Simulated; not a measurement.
# Stack of 1T-VSe2 under blue phosphorene, upper layer turned by 180° in a perpendicular field, part 2 of 3

What dipole does a perpendicular field induce in the stack of 1T-VSe2 under blue phosphorene, upper layer turned by 180°? A positive field points along +c.

Plane-wave DFT, RPBE+U-D3(BJ), built-in PAW.

So far. Step 2 (Relaxing the slab): The lattice constant a goes from 3.305 to 3.119 Å.

## 3. Single point, field 0

A sawtooth potential applies the field, turning back in the middle of the vacuum. With the dipole correction the typed value is the field outside the slab. The induced dipole is small, so the SCF threshold is tight.

The cell differs from the one that the last finished run ended in (c 39.564 → 24.365 Å).

Contents of input.yaml:

```yaml
crystal:
  lattice:
    - [3.119211824, 0.0, 0.0]
    - [-1.559605912, 2.7013166794, 0.0]
    - [0.0, 0.0, 24.3653770119]
  atoms:
    - { symbol: Se, position: [0.6666666667, 0.3333333333, 0.3693765951], spin: -0.08 }
    - { symbol: V, position: [0.0, 0.0, 0.4356232205], spin: 0.9 }
    - { symbol: Se, position: [0.3333333333, 0.6666666667, 0.50107424], spin: -0.06 }
    - { symbol: P, position: [0.6666666667, 0.3333333333, 0.5799974217], spin: -0.01 }
    - { symbol: P, position: [0.0, 0.0, 0.6306234049], spin: -0.01 }
magnetization:
  spin_polarized: true
kpoints:
  mp_grid: { grid: [18, 18, 1] }
  band_path:
    path: [[0, 0, 0], [0.5, 0, 0], [0.33333333, 0.33333333, 0], [0, 0, 0]]
    npoints: 16
hamiltonian:
  xc: rpbe
  dispersion: d3bj
  hubbard: { sites: [{ species: V, l: d, u_eff: 2.0 }] }
scf:
  occupations: { method: fermi_dirac, width: 0.05 }
  convergence: { dr2_threshold: 1.0e-10 }
efield:
  axis: 3
  dipole_correction: true
  ramp_position: 0.97
  ramp_width: 0.06
  amplitude: 0
output:
  dos: { projected: true, e_range: [-6, 5] }
  bader: true
  write_potential: true
  write_density: true
  volumetric_format: npy
  elf: true
```

Run with:

```console
$ dft run input.yaml --threads 4 --pin off --max-ram 6144MiB --backend cpu --events-out ev --progress --plain --runs-dir out
```

Numbers of over 12 decimals in the logs are rounded to 6 here.

The program printed:

```text
[...]
Crystal: 5 atoms, lattice volume = 205.302 Å³
Basis set: ecut = 420 eV, 3969 PW (Γ)
Bands: 34, of which v1, the nominal top of the filled ones, is band 28 counted from 1 (27 counted from 0)
Symmetry: 6 space group operations
k-points: 37 of 324 (time reversal used)
[...]
Starting moments: Σ|m| = 1.06 μB on 5 of 5 sites
[...]
SCF iter   1: F=—  HF=-15394.521139 eV  |F-HF|=—  |Δ(HF+E_count)|=         —  Δρ=1.67e-2 (↑1.35e-2 ↓1.67e-2)  dr2=9.95e0  dr2_m=5.00e-2  M=0.633 μB ∫|m|=0.936 μB  β_m=0.30  ethr=3.10e-3  p=-0.000 e·Å  D=-2.22e-6 V/Å  ΔV_dip=0.00 eV  dr2_dipole=1.19e0  V_vac-E_F(+/−)=6.44/6.44 eV  ⟨swp⟩=10.5  Hψ=13655  notcnv=0
efield: sawtooth ramp at fractional position 0.9700 (set: `efield.ramp_position`, or a place that a band, a saddle search or an elastic batch's reference lends), width 0.0600; the density the first Hamiltonian is built on has a dipole p = -0.000 e·Å; the dipole correction subtracts the counter field D = -2.22e-6 V/Å, which shifts the + side's vacuum level by +0.00 eV against the − side's; the planar-averaged density in the ramp window peaks in size at 9.5e-6 e/Å³
[...]
SCF iter   2: F=—  HF=-15394.263122 eV  |F-HF|=—  |Δ(HF+E_count)|=   2.58e-1  Δρ=1.22e-2 (↑1.22e-2 ↓1.02e-2)  dr2=3.26e0  dr2_m=4.44e-2  M=0.584 μB ∫|m|=0.877 μB  β_m=0.30  ethr=3.10e-3  p=-0.000 e·Å  D=-2.42e-6 V/Å  ΔV_dip=0.00 eV  dr2_dipole=4.29e-1  V_vac-E_F(+/−)=6.16/6.16 eV  ⟨swp⟩=2.1  Hψ=3521  notcnv=0  defer=47  κ⁻¹=1.0e0(r=1)
[...]
SCF iter   8: F=—  HF=-15393.858055 eV  |F-HF|=—  |Δ(HF+E_count)|=   9.80e-3  Δρ=1.83e-3 (↑1.83e-3 ↓8.12e-4)  dr2=1.22e-1  dr2_m=6.59e-4  M=0.635 μB ∫|m|=0.991 μB  β_m=1.20  ethr=9.54e-6  p=0.000 e·Å  D=1.99e-4 V/Å  ΔV_dip=-0.00 eV  dr2_dipole=3.65e-2  V_vac-E_F(+/−)=4.65/4.65 eV  ⟨swp⟩=2.2  Hψ=5131  notcnv=0  defer=46  κ⁻¹=1.0e0(r=1)
density mixer auto → broyden: no gap read (density of states about μ 0.76 of a free-electron gas's, 16 screened modes)
SCF iter   9: F=—  HF=-15393.852047 eV  |F-HF|=—  |Δ(HF+E_count)|=   6.01e-3  Δρ=5.61e-4 (↑5.61e-4 ↓5.32e-4)  dr2=1.96e-3  dr2_m=2.45e-4  M=0.632 μB ∫|m|=0.988 μB  β_m=1.20  ethr=9.54e-6  p=0.013 e·Å  D=1.14e-2 V/Å  ΔV_dip=-0.28 eV  dr2_dipole=5.39e-4  V_vac-E_F(+/−)=4.44/4.71 eV  ⟨swp⟩=2.1  Hψ=3773  notcnv=0  defer=47  κ⁻¹=4.1e-3(r=2)
[...]
SCF iter  31: F=-15393.857792 eV  HF=-15393.857792 eV  |F-HF|=4.55e-11  |Δ(HF+E_count)|=  1.36e-10  Δρ=9.33e-8 (↑9.33e-8 ↓4.84e-8)  dr2=1.97e-11  dr2_m=6.10e-12  M=0.734 μB ∫|m|=1.149 μB  ethr=1.00e-12  p=0.010 e·Å  D=8.89e-3 V/Å  ΔV_dip=-0.22 eV  dr2_dipole=1.63e-12  V_vac-E_F(+/−)=4.47/4.68 eV  ⟨swp⟩=3.1  Hψ=5555  notcnv=0
SCF 1 converged in 31 iterations: F = -15393.857792 eV  dr2 = 1.97e-11
[...]
Symmetry: 2 space group operations
k-points: 91 of 324 (time reversal used)
[...]
SCF iter   1: F=—  HF=-15393.597506 eV  |F-HF|=—  |Δ(HF+E_count)|=         —  Δρ=8.36e-3 (↑8.36e-3 ↓2.89e-4)  dr2=8.26e-2  dr2_m=3.35e-2  M=0.704 μB ∫|m|=1.014 μB  ethr=1.82e-6  p=0.010 e·Å  D=8.89e-3 V/Å  ΔV_dip=-0.22 eV  dr2_dipole=7.47e-4  V_vac-E_F(+/−)=4.44/4.65 eV  ⟨swp⟩=1.0  Hψ=54449  notcnv=0
efield: sawtooth ramp at fractional position 0.9700 (kept from the solve that this one continues, or follows in the run), width 0.0600; the density the first Hamiltonian is built on has a dipole p = 0.010 e·Å; the dipole correction subtracts the counter field D = 8.89e-3 V/Å, which shifts the + side's vacuum level by -0.22 eV against the − side's; the planar-averaged density in the ramp window peaks in size at 9.1e-6 e/Å³
[...]
SCF iter   2: F=—  HF=-15393.867249 eV  |F-HF|=—  |Δ(HF+E_count)|=         —  Δρ=2.21e-3 (↑2.21e-3 ↓1.70e-3)  dr2=1.92e-1  dr2_m=2.41e-4  M=0.708 μB ∫|m|=1.107 μB  ethr=1.82e-6  p=0.020 e·Å  D=1.72e-2 V/Å  ΔV_dip=-0.42 eV  dr2_dipole=4.04e-2  V_vac-E_F(+/−)=4.26/4.68 eV  ⟨swp⟩=1.1  Hψ=34088  notcnv=0
[...]
SCF iter  11: F=-15393.857792 eV  HF=-15393.857792 eV  |F-HF|=3.64e-12  |Δ(HF+E_count)|=  9.09e-12  Δρ=4.37e-8 (↑3.15e-8 ↓4.37e-8)  dr2=3.57e-12  dr2_m=2.45e-12  M=0.734 μB ∫|m|=1.149 μB  ethr=1.00e-12  p=0.010 e·Å  D=8.89e-3 V/Å  ΔV_dip=-0.22 eV  dr2_dipole=1.17e-13  V_vac-E_F(+/−)=4.47/4.68 eV  ⟨swp⟩=2.0  Hψ=14490  notcnv=0
SCF 2 converged in 11 iterations: F = -15393.857792 eV  dr2 = 3.57e-12
SCF iter   1: F=—  HF=-15393.597012 eV  |F-HF|=—  |Δ(HF+E_count)|=         —  Δρ=8.35e-3 (↑8.35e-3 ↓3.77e-4)  dr2=7.72e-2  dr2_m=3.37e-2  M=0.695 μB ∫|m|=1.021 μB  ethr=1.82e-6  p=0.010 e·Å  D=8.89e-3 V/Å  ΔV_dip=-0.22 eV  dr2_dipole=5.12e-4  V_vac-E_F(+/−)=4.43/4.64 eV  ⟨swp⟩=1.0  Hψ=54421  notcnv=0
[...]
SCF iter  11: F=-15393.857792 eV  HF=-15393.857792 eV  |F-HF|=3.82e-11  |Δ(HF+E_count)|=  5.46e-12  Δρ=9.78e-9 (↑9.78e-9 ↓7.67e-9)  dr2=8.85e-13  dr2_m=1.03e-13  M=0.734 μB ∫|m|=1.149 μB  ethr=1.00e-12  p=0.010 e·Å  D=8.89e-3 V/Å  ΔV_dip=-0.22 eV  dr2_dipole=7.67e-15  V_vac-E_F(+/−)=4.47/4.68 eV  ⟨swp⟩=1.0  Hψ=13108  notcnv=0
SCF 3 converged in 11 iterations: F = -15393.857792 eV  dr2 = 8.85e-13
an SCF from another whole filling of 1 corrected shell (1 electron), with 4 of the crystal's symmetry operations given up (91 k-points in place of 37), reached no lower state that the run goes on to. This is no proof of a minimum. Whole fillings of corrected shells: 2 of 2 tried, 0 with no close
[...]
this state was not tested for a lower state beside it, because the mixer in use, unlike msr1, does not test its closes by its own steps (another_mixer; see scf.mixing.algorithm and scf.lower_state_search)
NSCF: frozen V_eff on 49 k-points
[...]
SCF converged after 31 iterations
Magnetization: 0.7343 μB (27.8672 up, 27.1328 down)
Absolute magnetization: 1.1417 μB (∫|ρ↑−ρ↓|, with the PAW one-centre terms)
[...]
Per-site moments (μB) at R_I (Å): [(-0.070119, 0.997581), (0.781782, 0.992262), (-0.048117, 0.992262), (-0.010630, 0.900416), (-0.00612646, 0.900416)]
Free energy (F): -15393.857792 eV
[...]
Internal energy: -15393.846533 eV  (E = F + TS)
E sigma→0 (E₀):  -15393.852163 eV
Entropy (-TS):   -0.011259 eV (-2.252 meV/atom)
Fermi energy:    2.289847 eV
Dipole field:    D = 0.008892 V/Å  (p = 0.010088 e·Å, saw-weighted, corrected)
Work function:   Φ+ = 4.4679 eV   Φ− = 4.6845 eV
Levels:          The Fermi level and band energies are counted from a zero that moves with the ramp; work functions are not
[...]
--- Band table (eV; the first three rows and the last of 74) ---
  k-point 0 ↑: bands = [... 24 lower, 1.1310, 1.5245, 1.5245, 3.1153, 3.1153, 3.8713, 4.9849, 4.9849, ... 2 higher]
  k-point 1 ↑: bands = [... 24 lower, 1.1348, 1.4318, 1.4564, 2.7096, 3.1868, 4.1145, 4.8327, 5.0720, ... 2 higher]
  k-point 2 ↑: bands = [... 24 lower, 0.8768, 1.2485, 1.2838, 2.1856, 3.2911, 3.9906, 4.7730, 5.2026, ... 2 higher]
  k-point 36 ↓: bands = [... 24 lower, -0.8173, -0.6541, -0.3686, 3.2999, 4.1145, 4.1363, 4.2752, 5.2628, ... 2 higher]
Occupation matrices written to <dir>
--- Bader charges: 5 sites ---
  site symbol  charge [e]  shift [e]    m [muB]
     0     Se     -0.6157     0.0010    -0.0701
     1      V      1.1890     0.0022     0.8667
     2     Se     -0.6263     0.0006    -0.0304
     3      P      0.0765     0.0012    -0.0161
     4      P     -0.0235     0.0007    -0.0158
  estimated error of the sums over rays = 7.7e-4 e
```

Wall time 7.8 min (4 threads of Arm Neoverse V2, shared host); peak memory 2.7 GiB.

Numbers from this step:

* energy at zero smearing: -15393.8522 eV
* total moment: 0.7343 μB
* site moments: -0.07012, 0.7818, -0.04812, -0.01063, -0.006126 μB
* work function, upper face: 4.468 eV
* work function, lower face: 4.685 eV
* dipole along the normal: 0.01009 e·Å
* step between the vacuum levels: -0.2167 eV

Running mean over a fixed 2.6 Å (it still follows the layers) of the planar mean; the ramp of the sawtooth is left out. The electron's electrostatic potential energy less the Fermi level by z:

| z (Å) | electron's electrostatic potential energy less the Fermi level (eV) |
| --- | --- |
| 3.0 | 4.68 |
| 3.5 | 4.68 |
| 4.0 | 4.68 |
| 4.5 | 4.68 |
| 5.0 | 4.68 |
| 5.5 | 4.67 |
| 6.0 | 4.63 |
| 6.5 | 4.47 |
| 7.0 | 3.72 |
| 7.5 | 1.91 |
| 8.0 | -0.202 |
| 8.5 | -2.33 |
| 9.0 | -4.64 |
| 9.5 | -6.95 |
| 10.0 | -7.97 |
| 10.5 | -8.18 |
| 11.0 | -8.29 |
| 11.5 | -8.11 |
| 12.0 | -6.82 |
| 12.5 | -6.16 |
| 13.0 | -7.41 |
| 13.5 | -8.54 |
| 14.0 | -9.83 |
| 14.5 | -11.5 |
| 15.0 | -11.2 |
| 15.5 | -8.11 |
| 16.0 | -4.75 |
| 16.5 | -1.41 |
| 17.0 | 2.05 |
| 17.5 | 3.86 |
| 18.0 | 4.32 |
| 18.5 | 4.43 |
| 19.0 | 4.46 |
| 19.5 | 4.47 |
| 20.0 | 4.47 |
| 20.5 | 4.47 |
| 21.0 | 4.47 |

The density of states has structure finer than the step of the table below, so its rows give means over 0.25 eV, whole bins alone (the curve runs from -6 to 1.99 eV). Peaks (eV: height): total -3.440: 8.33, -2.970: 5.42, -2.880: 6.50, 0.640: 6.71, 1.000: 9.12, 1.390: 6.03, 1.910: 5.71; up -5.390: 3.96, -3.440: 3.25, -2.970: 4.38, 0.480: 3.51, 0.640: 5.84, 1.000: 7.80, 1.580: 3.79; down -5.370: 3.18, -3.960: 2.68, -3.440: 5.09, -3.300: 2.70, -2.880: 4.25, 1.390: 5.60, 1.910: 4.32.

Density of states against energy, zero at the Fermi level; means over each step; values in states/eV a cell:

| energy (eV) | total | up | down |
| --- | --- | --- | --- |
| -5.75 | 1.90 | 1.07 | 0.833 |
| -5.50 | 3.00 | 1.76 | 1.24 |
| -5.25 | 2.99 | 1.22 | 1.77 |
| -5.00 | 2.32 | 1.16 | 1.16 |
| -4.75 | 1.75 | 0.821 | 0.932 |
| -4.50 | 2.49 | 1.42 | 1.07 |
| -4.25 | 3.35 | 1.79 | 1.56 |
| -4.00 | 4.06 | 2.06 | 2.00 |
| -3.75 | 3.42 | 1.61 | 1.82 |
| -3.50 | 4.08 | 2.33 | 1.75 |
| -3.25 | 3.56 | 1.47 | 2.08 |
| -3.00 | 3.37 | 1.99 | 1.37 |
| -2.75 | 3.47 | 1.72 | 1.75 |
| -2.50 | 3.39 | 1.83 | 1.57 |
| -2.25 | 2.97 | 1.47 | 1.50 |
| -2.00 | 2.88 | 1.53 | 1.36 |
| -1.75 | 2.62 | 1.34 | 1.28 |
| -1.50 | 2.59 | 1.24 | 1.35 |
| -1.25 | 2.30 | 1.33 | 0.973 |
| -1.00 | 2.10 | 1.23 | 0.871 |
| -0.75 | 1.61 | 0.846 | 0.766 |
| -0.50 | 2.08 | 1.06 | 1.02 |
| -0.25 | 1.44 | 0.806 | 0.634 |
| 0.00 | 1.39 | 0.832 | 0.557 |
| 0.25 | 0.675 | 0.0629 | 0.612 |
| 0.50 | 3.46 | 2.51 | 0.951 |
| 0.75 | 2.94 | 2.12 | 0.821 |
| 1.00 | 3.51 | 2.74 | 0.772 |
| 1.25 | 1.62 | 0.356 | 1.26 |
| 1.50 | 3.93 | 1.28 | 2.65 |
| 1.75 | 3.75 | 1.89 | 1.86 |

Projected DOS per atom over height of the atomic layer and energy from the Fermi level. Layers: Se V Se P P from below.

Values in states/eV, 22 rows by 5 columns, each cell a mean:
```
0.40 1.88 0.25 0.60 0.56
0.34 1.51 0.24 0.58 0.52
0.23 1.44 0.19 0.22 0.22
0.39 2.12 0.38 0.18 0.21
0.18 1.06 0.18 0.10 0.10
0.20 0.75 0.15 0.06 0.08
0.24 0.94 0.21 0.14 0.14
0.26 0.80 0.22 0.20 0.19
0.53 0.98 0.27 0.25 0.24
0.52 0.73 0.29 0.42 0.42
0.63 0.81 0.29 0.43 0.44
0.74 0.94 0.51 0.31 0.39
0.87 0.92 0.76 0.27 0.43
1.15 0.76 0.78 0.27 0.63
1.12 0.72 0.72 0.38 0.74
0.98 0.61 0.59 0.43 0.68
0.76 0.63 0.94 0.62 1.02
0.63 0.42 0.68 0.48 0.72
0.55 0.23 0.29 0.32 0.37
0.67 0.27 0.67 0.29 0.40
1.04 0.39 0.81 0.38 0.48
0.48 0.21 0.45 0.23 0.21
```
Columns: height of the atomic layer (Å) from 9 to 15.4 (not evenly spaced); rows upwards: energy from the Fermi level (eV) from -5.96 to 1.96.

Projected DOS per atom, spin up over height of the atomic layer and energy from the Fermi level. Layers: Se V Se P P from below.

Values in states/eV, 22 rows by 5 columns, each cell a mean:
```
0.21 0.53 0.13 0.32 0.28
0.15 0.33 0.07 0.21 0.16
0.19 1.03 0.15 0.12 0.13
0.32 1.50 0.32 0.14 0.16
0.10 0.59 0.10 0.05 0.06
0.12 0.44 0.08 0.03 0.04
0.10 0.53 0.12 0.07 0.07
0.10 0.50 0.12 0.09 0.10
0.29 0.75 0.14 0.10 0.11
0.21 0.46 0.13 0.19 0.19
0.34 0.51 0.11 0.21 0.21
0.36 0.53 0.17 0.17 0.20
0.42 0.58 0.33 0.15 0.22
0.58 0.51 0.42 0.15 0.36
0.40 0.36 0.34 0.18 0.36
0.55 0.40 0.30 0.21 0.32
0.42 0.39 0.45 0.32 0.49
0.31 0.26 0.38 0.25 0.38
0.26 0.13 0.13 0.16 0.18
0.32 0.16 0.32 0.14 0.20
0.50 0.22 0.41 0.18 0.23
0.28 0.13 0.22 0.12 0.11
```
Columns: height of the atomic layer (Å) from 9 to 15.4 (not evenly spaced); rows upwards: energy from the Fermi level (eV) from -5.96 to 1.96.

Projected DOS per atom, spin down over height of the atomic layer and energy from the Fermi level. Layers: Se V Se P P from below.

Ten even steps from '_' (0.03 states/eV) to '@' (1.35 states/eV), each cell a mean:
```
..@@__....
..%%..::::
__::______
__==______
__--______
__::______
__::______
__::______
....______
::..__....
::::......
::::::__..
--::::__..
==..::__..
++::::..::
::......::
::..--::--
::__::..::
..______..
::__::__..
--..::....
..__..____
```
Columns: height of the atomic layer (Å) from 9 to 15.4 (not evenly spaced); rows upwards: energy from the Fermi level (eV) from -5.96 to 1.96.

Deep bands are left out, so band numbers here count from the lowest band kept and differ from the log's. The electronic bands at the labelled points (eV, zero at the Fermi level; # counts the bands kept):

| point | up #8 | up #10 | up #11 | up #12 | down #7 | down #8 | down #9 | down #10 |
| --- | --- | --- | --- | --- | --- | --- | --- | --- |
| Γ | -0.77 | 0.83 | 0.83 | 1.58 | -0.47 | 0.76 | 0.76 | 0.88 |
| halfway | -1.37 | -0.76 | 0.84 | 0.86 | -2.06 | -0.82 | -0.68 | 0.04 |
| M | -1.96 | -1.07 | 0.65 | 0.85 | -2.61 | -1.66 | -1.09 | -0.70 |
| halfway | -2.88 | -0.07 | 0.46 | 1.00 | -3.27 | -2.76 | -1.85 | 0.74 |
| K | -2.94 | 0.04 | 0.63 | 0.75 | -3.11 | -2.94 | -2.66 | 1.01 |
| halfway | -1.97 | -0.55 | 0.58 | 1.19 | -2.58 | -1.77 | -0.84 | 0.62 |
| Γ | -0.77 | 0.83 | 0.83 | 1.58 | -0.47 | 0.76 | 0.76 | 0.88 |

Site moment by atom:

| atom | site moment (μB) |
| --- | --- |
| Se1 | -0.070 |
| V2 | 0.782 |
| Se3 | -0.048 |
| P4 | -0.011 |
| P5 | -0.006 |

Spin density in the ca plane at fractional y = 0.333, with atoms of Se and P within 0.2 Å of it.

Ten even steps from '0' (-0.023 e/Å³) to '9' (0.079 e/Å³), each cell a mean:
```
22222222222222222210002344321122112222222222
22222222222222222211101233221222112222222222
22222222222222222224410122221222112211222222
22222222222222222211001233221122112222222222
22222222222222222210002344321112112222222222
22222222222222222211124675321112222222222222
22222222222222222221236984221112222222222222
22222222222222222211124675321112222222222222
```
Columns run along c (16.0 Å, from fractional 0.07 to 0.73 of the cell), rows up along a (3.1 Å). Atoms in or near the plane, at fractional coordinates: Se at (0.37, 0.67), P at (0.58, 0.67).

Valence density in the ca plane at fractional y = 0.333, with atoms of Se and P within 0.2 Å of it. It is the smooth field of the valence electrons, not physical close to the nuclei.

Ten steps, logarithmic in the rise over the least value, from '0' (0 e/Å³) to '9' (30 e/Å³), each cell a mean:
```
00000000000000000123322111111111222221100000
00000000000000000247852110000011221221000000
00000000000000001259962110000012210121000000
00000000000000000247742110000011222221000000
00000000000000000123322111111111122221100000
00000000000000000011111111122211111122110000
00000000000000000000111122222211011112110000
00000000000000000011111111122211111121110000
```
Columns run along c (16.0 Å, from fractional 0.07 to 0.73 of the cell), rows up along a (3.1 Å). Atoms in or near the plane, at fractional coordinates: Se at (0.37, 0.67), P at (0.58, 0.67).

Electrostatic potential energy in the ca plane at fractional y = 0.333, with atoms of Se and P within 0.2 Å of it. With pseudopotentials it is smooth inside the atoms' cores, unlike the true potential.

Ten even steps from '0' (-30 eV) to '9' (7 eV), each cell a mean:
```
99999999853347778888888622477899999999999999
99999999635535888999886100058999999999999999
99999999646644889999986000048999999999999999
99999999735535888998887200058999999999999999
99999999864357777887788643577899999999999999
99999999988887656765578887766789999999999999
99999999999987545664568888765689999999999999
99999999987787656776678877766789999999999999
```
Columns run along c (16.0 Å, from fractional 0.21 to 0.87 of the cell; values clipped at the 3rd and 97th percentile), rows up along a (3.1 Å). Atoms in or near the plane, at fractional coordinates: Se at (0.37, 0.67), P at (0.58, 0.67).

The work function of the upper face is 4.47 eV.

## 4. Atoms held, field 0.1 V/Å

Edit input.yaml of step 3 so:

```diff
@@ -30,6 +30,4 @@
   ramp_width: 0.06
-  amplitude: 0
+  amplitude: 0.1
 output:
-  dos: { projected: true, e_range: [-6, 5] }
-  bader: true
   write_potential: true
@@ -37,2 +35 @@
   volumetric_format: npy
-  elf: true
```

The program printed:

```text
[...]
Crystal: 5 atoms, lattice volume = 205.302 Å³
Basis set: ecut = 420 eV, 3969 PW (Γ)
Bands: 34, of which v1, the nominal top of the filled ones, is band 28 counted from 1 (27 counted from 0)
Symmetry: 6 space group operations
k-points: 37 of 324 (time reversal used)
[...]
Starting moments: Σ|m| = 1.06 μB on 5 of 5 sites
[...]
k-point 1 ↑: bands = [... 24 lower, 1.1279, 1.4294, 1.4547, 2.7102, 3.1851, 4.1280, 4.8359, 5.0726, ... 2 higher]
  k-point 2 ↑: bands = [... 24 lower, 0.8743, 1.2415, 1.2819, 2.1868, 3.2892, 3.9904, 4.7900, 5.2009, ... 2 higher]
  k-point 36 ↓: bands = [... 24 lower, -0.8250, -0.6422, -0.3700, 3.3027, 4.1128, 4.1317, 4.2734, 5.2636, ... 2 higher]
Occupation matrices written to <dir>
[key lines of the parts left out:]
SCF converged after 31 iterations
Magnetization: 0.7339 μB (27.8669 up, 27.1331 down)
Free energy (F): -15393.860828 eV
Fermi energy:    2.287151 eV
Dipole field:    D = 0.044617 V/Å  (p = 0.050621 e·Å, saw-weighted, corrected)
```

The job ended after 7.8 min (4 threads; peak memory 2.8 GiB; 31 min of CPU time).

The dipole is 0.0506 e·Å, 0.0405 e·Å from its value without field.

## 5. Single point, field -0.1 V/Å

Edit input.yaml of step 4 so:

```diff
@@ -30,3 +30,3 @@
   ramp_width: 0.06
-  amplitude: 0.1
+  amplitude: -0.1
 output:
```

The program printed:

```text
[...]
Crystal: 5 atoms, lattice volume = 205.302 Å³
Basis set: ecut = 420 eV, 3969 PW (Γ)
Bands: 34, of which v1, the nominal top of the filled ones, is band 28 counted from 1 (27 counted from 0)
Symmetry: 6 space group operations
k-points: 37 of 324 (time reversal used)
[...]
Starting moments: Σ|m| = 1.06 μB on 5 of 5 sites
[...]
k-point 1 ↑: bands = [... 24 lower, 1.1407, 1.4332, 1.4571, 2.7079, 3.1876, 4.0986, 4.8278, 5.0704, ... 2 higher]
  k-point 2 ↑: bands = [... 24 lower, 0.8784, 1.2545, 1.2847, 2.1834, 3.2921, 3.9894, 4.7528, 5.2033, ... 2 higher]
  k-point 36 ↓: bands = [... 24 lower, -0.8109, -0.6669, -0.3679, 3.2961, 4.1151, 4.1400, 4.2761, 5.2610, ... 2 higher]
Occupation matrices written to <dir>
[key lines of the parts left out:]
SCF converged after 32 iterations
Magnetization: 0.7348 μB (27.8674 up, 27.1326 down)
Free energy (F): -15393.858810 eV
Fermi energy:    2.291576 eV
Dipole field:    D = -0.026837 V/Å  (p = -0.030449 e·Å, saw-weighted, corrected)
```

Run time: 7.7 min. Hardware: 4 threads; peak memory 2.8 GiB.

The dipole is -0.0304 e·Å, -0.0405 e·Å from its value without field.

[end of part 2 of 3]

[Logs are printed without paths, hosts, clocks, repeated set-up lines and the standing remarks that a program may print on its own settings, such as how far it seeks lower states.]

[Hosts, paths, dates, database ids (printed as entryN), source tags and the programs' standing remarks are cut or masked in the printed files.]

[Maps of the electrostatic potential energy from the program leave out the sawtooth potential of an applied field or a dipole correction, so their vacuum need not be flat; planar profiles and work functions include it.]
